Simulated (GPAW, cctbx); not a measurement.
## Bonding in BP as X-rays see it

Question: by how much does bonding change the X-ray structure factors of BP, and what does a routine refinement make of it?

The structure was built from the wurtzite structure type, with a starting volume within about 10 % of a database entry's, and then relaxed; it need not be the stable form. All numbers below are calculated.

**1. Find the equilibrium geometry**

The density hangs on the geometry, so cell and atoms are relaxed first, with the symmetry held. The cutoff is set higher than for the density because stress converges slowly with plane waves.

Settings: GPAW 26.7.0, PBE, 670 eV, 5×5×3 k-points (along the axes of the calculation cell), Fermi–Dirac width 0.05 eV, BFGS to 0.03 eV/Å.

```text
cell
1.0
     3.110132813    0.000000000    0.000000000
    -1.555066407    2.693454026    0.000000000
     0.000000000    0.000000000    5.039086804
B P
2 2
Direct
0.333333333 0.666666667 0.000000000
0.666666667 0.333333333 0.500000000
0.333333333 0.666666667 0.377000000
0.666666667 0.333333333 0.877000000
```

```console
$ OMP_NUM_THREADS=1 mpirun -n 4 gpaw python run.py > gpaw.log
```

```text
BFGS:    0      -25.322628        1.991407
BFGS:    1      -25.415457        1.683934
BFGS:    2      -25.664107        0.233658
BFGS:    3      -25.668471        0.049638
BFGS:    4      -25.668590        0.026962
cell  3.2073 3.2073 5.2997  90.00 90.00 120.00
volume 47.213 A^3, largest force 0.003 eV/A, largest stress 0.37 GPa
```

After 4 steps the volume has changed by +11.8 % and the energy by -0.346 eV; the largest stress left is 0.37 GPa. It took 16 s on 4 cores of Arm Neoverse N1 (shared host), peak memory 0.7 GiB.

Relaxed structure: P6_3mc (no. 186), a = 3.2073 Å, b = 3.2073 Å, c = 5.2997 Å, α = 90.00°, β = 90.00°, γ = 120.00°.

| atom | mult. | x | y | z |
| --- | --- | --- | --- | --- |
| P1 | 2 | 1/3 | 2/3 | 0.3759 |
| B1 | 2 | 1/3 | 2/3 | 0.0011 |

**2. Density and charge transfer**

X-rays see the whole electron density, so the PAW density is rebuilt with its core regions. Subtracting spherical free atoms from the same code cancels the cores and leaves the deformation density Δρ, the part due to bonding.

Settings: PBE, 550 eV, 7×7×4 k-points (along the axes of the calculation cell), Fermi–Dirac width 0.05 eV; primitive cell of 4 atoms.

```console
$ OMP_NUM_THREADS=1 mpirun -n 4 gpaw python run.py > gpaw.log
```

```text
|iter:   1|       0s |  -26.898615 | +0.13 |       |
|iter:   2|       1s |  -26.693442 | -1.83 | -0.71 |
|iter:   3|       1s |  -25.740928 | -1.02 | -0.75 |
...
|iter:   6|       3s |  -25.718254c| -5.03 | -2.52 |
|iter:   7|       3s |  -25.718256c| -6.36 | -3.43 |
|iter:   8|       4s |  -25.718256c| -7.67c| -4.10c|
```

```text
grid (36, 36, 60)  electrons 40.000  moved by bonding 1.130 e
deformation density beyond 0.5 A of the nuclei: max 0.266, min -0.160 e/A^3
atom        x       y       z   Voronoi charge  moment
P 1    0.3333  0.6667  0.3759      0.176       0.00
P 2    0.6667  0.3333  0.8759      0.176       0.00
B 3    0.3333  0.6667  0.0011     -0.176       0.00
B 4    0.6667  0.3333  0.5011     -0.176       0.00
mean inner potential of superposed free atoms 17.013 V
total magnetic moment 0.000 muB
```

Deformation density in a plane through the shortest contact of the P atom at the origin, in 0.01 e/Å³ (clipped at ±99); x from -1.6 to 3.6 Å, y from 2.4 down to -2.4 Å:

```text
  8   3  -4   1   3   0  -2  -3  -4  -4  -4  -4  -3  -2  -1  -1
 24  17   .   .   3  -4  -4  -4  -4  -4  -4  -4  -4  -4  -4  -4
 21  14   .   .   5  -2  -3  -4  -4  -4  -4  -3  -4  -4  -4  -4
  5   4   6  18  21   9   0  -3  -3  -4  -3  -2  -2  -3  -4  -4
 -2   0   7  20  23   9  -2   0   0  -3  -4   1   2  -1  -3  -4
 -4  -4  -4  -1   4   .  -3  11  13   3   .   6   1  -2  -3  -4
 -4  -6 -11 -15   .   .   5  23  25  17   .   .  -3  -4  -4  -4
 -4  -5  -6  -7  -6   .  -5  11  14   6   .  16   6   0  -3  -4
 -4  -3  -2  -2  -6 -12  -9  -1   2   3  12  25  20   6  -2  -2
 -4  -4  -3  -3  -4  -6  -6  -4  -2   0   8  18  13  -1  -1   4
 -5  -5  -4  -4  -4  -4  -4  -4  -4  -6  -9  -6   .   .   8  20
 -6  -6  -5  -4  -4  -4  -4  -4  -5  -7 -12   .   .   .  11  24
 -5  -3  -1  -2  -3  -4  -4  -4  -4  -4  -4  -5 -10 -15  -3   8
```

Atoms in or within 0.15 Å of the plane: P (0.0, 0.0), P (2.6, -1.9), B (-0.7, 1.9), B (2.0, 0.0) Å. Dots mark points within about 0.45 Å of a nucleus; large values next to them are atomic features.

B gains most (-0.18 e) and P loses most (+0.18 e), which isn't the order of electronegativity: valence and coordination count too, and Voronoi cells cut space at the midplane whatever the atoms' sizes. Such charges fall far short of formal ones, since overlapping free atoms already put density on their neighbours. Along the shortest contact from the P atom at the map's origin, P–B at 1.97 Å, Δρ is +0.27 e/Å³ at the midpoint: a bond charge, the mark of covalency. At the midpoints of other shortest contacts it is +0.01 (P–P, 3.21 Å) and -0.02 (B–B, 3.21 Å) e/Å³. Point values carry grid noise of about 0.01 e/Å³. The run needed 8 iterations, 9.4 s.

**3. From the density to structure factors**

The Fourier components of Δρ, added to those of the free atoms, give the static X-ray structure factors; the Mott–Bethe relation turns them into the Fourier components V of the potential that fast electrons feel.

```text
static structure factors of the conventional cell: F in electrons, V (Mott-Bethe) in volts
   h  k  l      d  |F| table  |F| free   |F| DFT   change   |V| free  |V| DFT  change %
   1  0  0  2.7776    13.734    13.763    14.220    0.458     4.672    4.329     -7.3
   0  0  2  2.6498    21.912    21.959    22.363    0.404     6.660    6.329     -5.0
   1  0  1  2.4602    14.865    14.895    14.819   -0.076     3.556    3.553     -0.1
   1  0  2  1.9173     9.410     9.424     9.475    0.051     2.306    2.282     -1.0
   1  1  0  1.6036    20.762    20.775    20.692   -0.084     4.800    4.821      0.4
   1  0  3  1.4906    16.591    16.591    16.448   -0.143     3.486    3.517      0.9
   2  0  0  1.3888     9.697     9.691     9.285   -0.406     1.930    2.006      3.9
   1  1  2  1.3720    16.143    16.127    15.924   -0.203     2.858    2.899      1.5
   2  0  1  1.3434    11.594    11.575    11.691    0.115     1.644    1.618     -1.6
   0  0  4  1.3249    12.061    12.037    12.061    0.024     1.357    1.359      0.2
   2  0  2  1.2301     7.667     7.653     7.412   -0.241     1.208    1.247      3.3
   1  0  4  1.1958     5.738     5.723     5.729    0.006     0.594    0.593     -0.0
   2  0  3  1.0918    14.268    14.231    14.298    0.067     2.142    2.134     -0.4
   2  1  0  1.0498     8.437     8.415     8.531    0.116     1.240    1.227     -1.0
```

The largest X-ray change is +0.46 e on 100, 3.3 % of |F|. For electrons V goes as (Z − F)/g², so a change of F counts against Z − F, which is small at low angle and wherever the atoms' terms cancel: |V| of 100 moves by -7.3 % (4.67 to 4.33 V) against +3.3 % in |F|. The last three rows change by 0.12 e or less, against 0.46 e at the top: the effect is concentrated at low angle. The tabulated Hartree–Fock atoms differ from the free DFT atoms by up to 0.05 e, so the choice of reference atom matters too.

**4. What a spherical-atom refinement makes of it**

Routine crystallography fits spherical atoms. To see the bias, intensities are simulated from tabulated atoms plus the DFT change ΔF, so that bonding alone can misfit (1996 reflections of the full sphere, merged to the counts below, to 0.45 Å, 0.5 % proportional noise plus counting noise, assumed isotropic U as listed, Δρ smeared by the mean U) and refined with cctbx over different ranges.

```csv
range,data,R1,GooF,U P1 (true 0.0055),U B1 (true 0.0071),largest shift (Å),"Δρ max, min (e/Å³)"
all data,240,0.0056,2.32,0.0055,0.0073,0.0002,"0.17, -0.12"
"low resolution, d > 0.84",47,0.0084,4.96,0.0053,0.0070,0.0003,"0.17, -0.09"
"high order, d < 0.75",179,0.0035,0.95,0.0055,0.0074,0.0002,"0.04, -0.04"
"occupancies free, d > 0.7",71,0.0072,4.07,0.0054,0.0076,0.0004,"0.17, -0.11"
```

With all data GooF is 2.32, so the misfit of spherical atoms stands above the noise; the top residual peak lies 0.94 Å from P and 1.03 Å from B, between them. No U is off by more than 3 s.u. at low resolution. With P1 held at 1 and the scale free, the other occupancies refine to B1 1.010(0.017), within three s.u. of full.

**5. Answer**

Bonding moves 1.13 e in the primitive cell of BP and changes the structure factors of the conventional cell in the table above by at most 0.46 e (100, 3.3 %), and among reflections above 2 % of the strongest by up to 4.2 % (200). The shortest bond, P–B, has Δρ = +0.27 e/Å³ at its midpoint, a covalent bond charge. With all data GooF is 2.32, so the misfit of spherical atoms stands above the noise. Limits: static density, frozen cores, no spin–orbit coupling.

[Outputs are excerpts: Python notices, other lines and further rows are left out; steps that failed or that the build refused (PBEsol, TPSS) are not shown.]

[Logs are printed without paths, hosts, clocks, repeated set-up lines and the standing remarks that a program may print on its own settings, such as how far it seeks lower states.]
